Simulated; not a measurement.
# Molecular dynamics of H-capped ZnSe nanowire along [110] (30 atoms), part 2 of 2

How do the atoms of H-capped ZnSe nanowire along [110] (30 atoms) move, and what local order do they keep?

Kohn-Sham DFT, PBE, PAW (set soft_2), plane waves.

The cell: 8 Zn, 6 Se and 16 H. Caps of real hydrogen don't mimic the fractional bonds of a polar compound.

So far. Step 2 (Dynamics at 600 K): Over the second half of 24 fs the temperature averages 603 K with swings of 63 K r.m.s. From first frame to last H has the largest mean square displacement, 0.38 Å² at the end; the farthest move is 0.98 Å. The run spans 0.02 ps, too short for its means to be equilibrium values.

**4. Single point at the last frame**

The last frame is solved again with fuller output, to read the electronic structure of a thermally displaced geometry.

File input.yaml:

```yaml
crystal:
  lattice:
    - [16.45779, 0.0, 0.0]
    - [0.0, 15.53902, 0.0]
    - [0.0, 0.0, 8.01576]
  atoms:
    - { symbol: Zn, position: [0.49675, 0.37109, 0.24241] }
    - { symbol: Se, position: [0.58304, 0.37485, 0.99833] }
    - { symbol: Zn, position: [0.50118, 0.37238, 0.75368] }
    - { symbol: Se, position: [0.59359, 0.37215, 0.49843] }
    [... 20 atom lines left out ...]
    - { symbol: H, position: [0.45901, 0.72651, 0.77787] }
    - { symbol: H, position: [0.63242, 0.71373, 0.50801] }
    - { symbol: H, position: [0.74336, 0.48497, 0.16767] }
    - { symbol: H, position: [0.77878, 0.48306, 0.80618] }
    - { symbol: H, position: [0.76124, 0.48155, 0.26429] }
    - { symbol: H, position: [0.76348, 0.48407, 0.70574] }
kpoints:
  mp_grid: { grid: [1, 1, 2] }
hamiltonian:
  xc: pbe
scf:
  occupations: { method: gaussian, width: 0.05 }
output:
  forces: true
  populations: true
  dos:
    method: { smearing: { sigma: 0.15 } }
    de: 0.1
    projected:
      site_lists:
        H: [H]
        Se: [Se]
        Zn: [Zn]
        wire: [0, 1, 2, 3, 4, 5, 6, 7, 8, 9, 10, 11, 12, 13]
        hydrogen: [14, 15, 16, 17, 18, 19, 20, 21, 22, 23, 24, 25, 26, 27, 28, 29]
  eigenvalues: true
  write_density: true
  write_potential: true
  volumetric_format: npy
  elf: true
```

The run is started by

```console
$ dft run input.yaml --threads 4 --pin off --max-ram 8192MiB --backend cpu --events-out ev --progress --plain --runs-dir out
```

Numbers of over 12 decimals in the logs are rounded to 6 here.

The log of the run:

```text
[...]
Crystal: 30 atoms, lattice volume = 2049.934 Å³
Basis set: ecut = 420 eV, 40203 PW (Γ), exchange–correlation on 240×216×108 points (8 copies of the dense FFT grid, shifted against one another)
Bands: 134, of which v1, the nominal top of the filled ones, is band 104 counted from 1 (103 counted from 0)
Symmetry: 1 space group operations
[...]
k-points: 2
[...]
SCF iter   1: F=—  HF=-59614.716238 eV  |F-HF|=—  |Δ(HF+E_count)|=         —  Δρ=6.65e-3  dr2=9.50e0  ethr=1.77e-3  ⟨swp⟩=7.0  Hψ=1219  notcnv=0  defer=30
[...]
SCF iter  15: F=-59613.626167 eV  HF=-59613.626167 eV  |F-HF|=4.20e-9  |Δ(HF+E_count)|=   8.71e-8  Δρ=7.27e-7  dr2=2.19e-8  ethr=4.81e-11  ⟨swp⟩=10.5  Hψ=1616  notcnv=0
SCF 1 converged in 15 iterations: F = -59613.626167 eV  dr2 = 2.19e-8
[...]
WARN: The output density's exchange-correlation potential varies sharply where the density is thin. Do not read a vacuum level from v_tot or v_xc, or from such a field of the output density. On a cell that repeats whose density bears no net charge and no dipole along the vacuum's axis use v_es (v_loc + v_h of the components); [...]
SCF converged after 15 iterations
Free energy (F): -59613.626167 eV
[...]
Internal energy: -59613.590225 eV  (E = F + TS)
E sigma→0 (E₀):  -59613.608196 eV
Entropy (-TS):   -0.035942 eV (-1.198 meV/atom)
Fermi energy:    -2.998846 eV
[...]
--- Forces (eV/Å), atoms counted from 1 ---
  atom   1  Zn    -1.12646282    -1.63517796     0.36440244
  atom   2  Se     1.18594590    -0.31495265    -0.31187238
  atom   3  Zn    -0.64245470     0.43239551    -0.30048573
  atom   4  Se     0.23515773    -0.05982875     0.15911077
  atom   5  Zn     1.04205929    -0.69452018     0.53737606
  atom   6  Se     0.38720020    -0.10820205    -0.15217157
  atom   7  Zn    -0.78791204     0.43199695     0.25506746
  atom   8  Se     1.50093854    -1.29445396    -0.27888481
  atom   9  Zn    -0.27390897     0.27970153     0.01346275
  atom  10  Se     1.08899331     0.70752374     0.16228608
  atom  11  Zn    -0.95440936    -0.21466655    -0.65459456
  atom  12  Se     0.41920096     1.78033678     0.81117089
  atom  13  Zn    -0.25177118     0.30075811    -0.53782819
  atom  14  Zn     1.10551472     0.09313532     0.01648216
[...]
atom  29  H     -0.37013237     0.10515344    -0.01134780
  atom  30  H      0.30282989     0.02631007     0.86437666
  max |Σ_I F_I| component: 4.34e-5 eV/Å
--- Band table (eV) ---
[...]
--- Löwdin populations: 30 sites ---
  site symbol       q [e]
     0     Zn     10.8340
     1     Se     16.5680
     2     Zn     10.7923
[...]
29      H      1.0591
  spilling = 0.009542 (of n_electrons = 208.000000)
```

The job ended after 43 s (4 threads of AMD EPYC 7R43, shared host; peak memory 3.1 GiB).

The program notes that the exchange-correlation potential is rough where the density is thin.

The run gave:

- free energy: -59613.6262 eV
- free energy per atom: -1987.1209 eV/atom
- SCF cycles: 15
- r.m.s. force component: 0.6554 eV/Å
- longest force: 2.13 eV/Å
- Fermi energy: -2.999 eV
- levels partly filled by over 2 per cent: 3
- spilling of the projection: 0.009542

Length of the force by element:

| element | coordination | atoms | mean length of the force (eV/Å) | spread | least | most |
| --- | --- | --- | --- | --- | --- | --- |
| H | all | 16 | 0.898 | 0.464 | 0.338 | 2.13 |
| Se | all | 6 | 1.22 | 0.673 | 0.290 | 2.00 |
| Zn | all | 8 | 1.06 | 0.461 | 0.392 | 2.02 |

Löwdin charges by element (they lack the spilled electrons, 0.066 e an atom on average):

| element | coordination | atoms | mean charge (e) | spread | least | most |
| --- | --- | --- | --- | --- | --- | --- |
| H | all | 16 | -0.193 | 0.248 | -0.461 | 0.144 |
| Se | all | 6 | -0.698 | 0.211 | -1.01 | -0.529 |
| Zn | all | 8 | 1.16 | 0.0859 | 1.01 | 1.25 |

By region:

| region | atoms | mean length of the force (eV/Å) |
| --- | --- | --- |
| wire | 14 | 1.13 |
| hydrogen | 16 | 0.898 |

Density of states as counts of states in windows of 1 eV (from the Fermi level), total and the larger projections:

| from (eV) | to (eV) | total | wire | Zn d | Se p | H s | hydrogen | Zn s |
| --- | --- | --- | --- | --- | --- | --- | --- | --- |
| -18 | -16 | 0.0 | 0.0 | 0.0 | 0.0 | 0.0 | 0.0 | 0.0 |
| -16 | -15 | 0.1 | 0.1 | 0.0 | 0.0 | 0.0 | 0.0 | 0.0 |
| -15 | -14 | 7.9 | 7.0 | 0.1 | 0.0 | 0.9 | 0.9 | 0.4 |
| -14 | -13 | 0.5 | 0.4 | 0.0 | 0.0 | 0.0 | 0.0 | 0.0 |
| -13 | -12 | 3.5 | 3.5 | 0.1 | 0.0 | 0.0 | 0.0 | 0.3 |
| -12 | -9 | 0.0 | 0.0 | 0.0 | 0.0 | 0.0 | 0.0 | 0.0 |
| -9 | -8 | 8.6 | 7.0 | 6.5 | 0.4 | 1.5 | 1.5 | 0.1 |
| -8 | -7 | 24.1 | 21.9 | 19.0 | 2.4 | 2.1 | 2.1 | 0.4 |
| -7 | -6 | 41.5 | 38.9 | 34.6 | 3.3 | 2.5 | 2.5 | 0.8 |
| -6 | -5 | 22.2 | 20.9 | 16.2 | 3.2 | 1.1 | 1.1 | 1.3 |
| -5 | -4 | 7.8 | 6.6 | 1.0 | 3.9 | 1.1 | 1.1 | 1.4 |
| -4 | -3 | 6.2 | 5.5 | 0.6 | 4.2 | 0.6 | 0.6 | 0.5 |
| -3 | -2 | 8.9 | 7.7 | 0.6 | 6.7 | 1.0 | 1.0 | 0.3 |
| -2 | -1 | 7.7 | 3.5 | 0.4 | 2.1 | 3.8 | 3.8 | 0.8 |
| -1 | 0 | 8.7 | 3.9 | 0.5 | 2.7 | 4.4 | 4.4 | 0.6 |
| 0 | 1 | 3.1 | 1.4 | 0.1 | 0.6 | 1.4 | 1.4 | 0.7 |
| 1 | 2 | 2.8 | 1.3 | 0.0 | 0.7 | 0.9 | 0.9 | 0.5 |
| 2 | 3 | 9.6 | 2.6 | 0.0 | 1.7 | 3.2 | 3.2 | 0.5 |
| 3 | 4 | 10.0 | 2.3 | 0.0 | 0.9 | 1.4 | 1.4 | 1.3 |
| 4 | 5 | 12.4 | 2.3 | 0.0 | 0.9 | 1.0 | 1.0 | 1.4 |

The stored curve holds about 148 of the 208 electrons; the rest, give or take the few that broadening carries across the Fermi level, lie in deeper levels below its range.

The levels nearest the highest filled one (over half full), pooled over k-points and spins:

| level less the highest filled one (eV) | occupation |
| --- | --- |
| -0.689 | 2 |
| -0.538 | 2 |
| -0.146 | 2 |
| -0.0331 | 1.65 |
| -0.016 | 1.35 |
| 0 | 1 |
| 0.270 | 0 |
| 0.546 | 0 |
| 1.30 | 0 |
| 1.95 | 0 |
| 1.95 | 0 |
| 2.07 | 0 |

ELF in the ca plane at fractional y = 0.495, with atoms of Zn and Se and H within 0.2 Å of it. It is the smooth field of the valence electrons, not physical close to the nuclei.

Ten even steps from '_' (0.00 × 1e-1) to '@' (9.98 × 1e-1), each cell a mean:
```
____________________________________________
____________________________________________
________________________________......______
________::====::..__________--**%%%%##++..__
__..--**%%@@@@%%==........==%%@@@@@@@@%%==..
::--##@@@@@@@@@@++::--::::==@@@@@@@@@@##--::
..::==%%@@@@%%==::::::::::::--**##**--::....
____..::::..__......______....______......__
__......______......______....______........
....____________..............__________....
____________________________________________
______::------::..________..::--====::..____
__..==**********++::____..==**######**++--__
__--**##**--==####++....--**##++--==####++..
..::++####++**%%##--....::==####++**%%##--..
____..--******++::..______..--++****==::..__
____................____..::..............__
::::::..______..----------::..______..::::::
--::::..______..--++**++==--..________..::::
....____________::--====--..________________
__________________......____________________
____________________________________________
____________________________________________
____________________________________________
```
Columns run along c (8.0 Å), rows up along a (16.5 Å). Atoms in or near the plane, at fractional coordinates: Zn at (0.00, 0.32), Se at (0.25, 0.42), Zn at (0.50, 0.33), Se at (0.75, 0.42), Zn at (0.00, 0.68), Zn at (0.51, 0.66), H at (0.17, 0.74), H at (0.81, 0.78), H at (0.71, 0.76).

Valence density in the ca plane at fractional y = 0.495, with atoms of Zn and Se and H within 0.2 Å of it. It is the smooth field of the valence electrons, not physical close to the nuclei.

Values in e/Å³, 13 rows by 16 columns, each cell a mean:
```
 0  0  0  0  0  0  0  0  0  0  0  0  0  0  0  0
 0  0  0  0  0  0  0  0  0  0  0  0  0  0  0  0
 0  0  0  0  0  0  0  0  0  0  0  0  1  0  0  0
 3  1  1  1  0  0  0  1  1  0  0  0  0  0  0  2
10  1  0  0  0  0  0  5 12  2  0  0  0  0  0  6
 0  0  0  0  0  0  0  0  0  0  0  0  0  0  0  0
 0  0  0  0  0  0  0  0  0  0  0  0  0  0  0  0
 0  0  1  8 14  2  0  0  0  0  1  9 14  2  0  0
13  2  0  0  0  0  0  6 13  1  0  0  0  0  0  5
 1  0  0  0  0  0  0  0  1  0  0  0  0  0  0  1
 0  0  0  0  0  0  0  0  0  0  0  0  0  0  0  0
 0  0  0  0  0  0  0  0  0  0  0  0  0  0  0  0
 0  0  0  0  0  0  0  0  0  0  0  0  0  0  0  0
```
Columns run along c (8.0 Å), rows up along a (16.5 Å). Atoms in or near the plane, at fractional coordinates: Zn at (0.00, 0.32), Se at (0.25, 0.42), Zn at (0.50, 0.33), Se at (0.75, 0.42), Zn at (0.00, 0.68), Zn at (0.51, 0.66), H at (0.17, 0.74), H at (0.81, 0.78), H at (0.71, 0.76).

Mean Löwdin charges: H -0.19, Se -0.70, Zn +1.16 e (they miss 0.95 % of the electrons, so they add up to more than the cell's charge). Within 0.4 eV of the Fermi level the largest share is H s (71 % of the projected weight).

A closer look about H20, which bears the longest force: 10 atoms, nearest first, numbered in the order of the input, with positions taken from that point.

| atom | x | y | z | distance (Å) | Löwdin charge (e) | Fx | Fy | Fz (eV/Å) |
| --- | --- | --- | --- | --- | --- | --- | --- | --- |
| H20 | 0.00 | 0.00 | 0.00 | 0.00 | -0.39 | -0.72 | 1.94 | -0.49 |
| Zn5 | 0.54 | -1.20 | 0.59 | 1.44 | 1.25 | 1.04 | -0.69 | 0.54 |
| H19 | -0.37 | -2.36 | 0.43 | 2.42 | -0.43 | -0.74 | -1.15 | 0.19 |
| Se10 | 2.08 | -1.20 | -1.46 | 2.80 | -1.01 | 1.09 | 0.71 | 0.16 |
| Se6 | 2.07 | -1.17 | 2.56 | 3.50 | -0.98 | 0.39 | -0.11 | -0.15 |
| H23 | -0.51 | -0.23 | -3.48 | 3.52 | -0.44 | -0.31 | 0.44 | -0.18 |
| Zn9 | 0.63 | -1.24 | -3.43 | 3.70 | 1.22 | -0.27 | 0.28 | 0.01 |
| Zn11 | 3.34 | 0.95 | -1.38 | 3.73 | 1.16 | -0.95 | -0.21 | -0.65 |
| H25 | 2.76 | 2.36 | -1.23 | 3.83 | -0.44 | -0.02 | 0.30 | -0.16 |
| H24 | 0.33 | -2.70 | -3.10 | 4.12 | -0.39 | -0.15 | -0.91 | -0.02 |

**5. Results**

```yaml
mean_temperature_second_half: 603.4 K
temperature_swing_second_half: 62.67 K
free_energy_per_atom: -1987.1209 eV/atom
r_m_s_force_component: 0.6554 eV/Å
wall_time_of_the_2_dft_runs: 10 min
```

Over the second half of 24 fs the temperature averages 603 K with swings of 63 K r.m.s. The run spans 0.02 ps, too short for its means to be equilibrium values. Levels near the Fermi energy are neither full nor empty under the smearing, so no gap is quoted.

Caveats: The dynamics ran on a 1×1×1 mesh and the single point on 1×1×2, so their forces and energies differ by that too.

[Logs are printed without paths, hosts, clocks, repeated set-up lines and the standing remarks that a program may print on its own settings, such as how far it seeks lower states.]

[Hosts, paths, dates, database ids (printed as entryN), source tags and the programs' standing remarks are cut or masked in the printed files.]
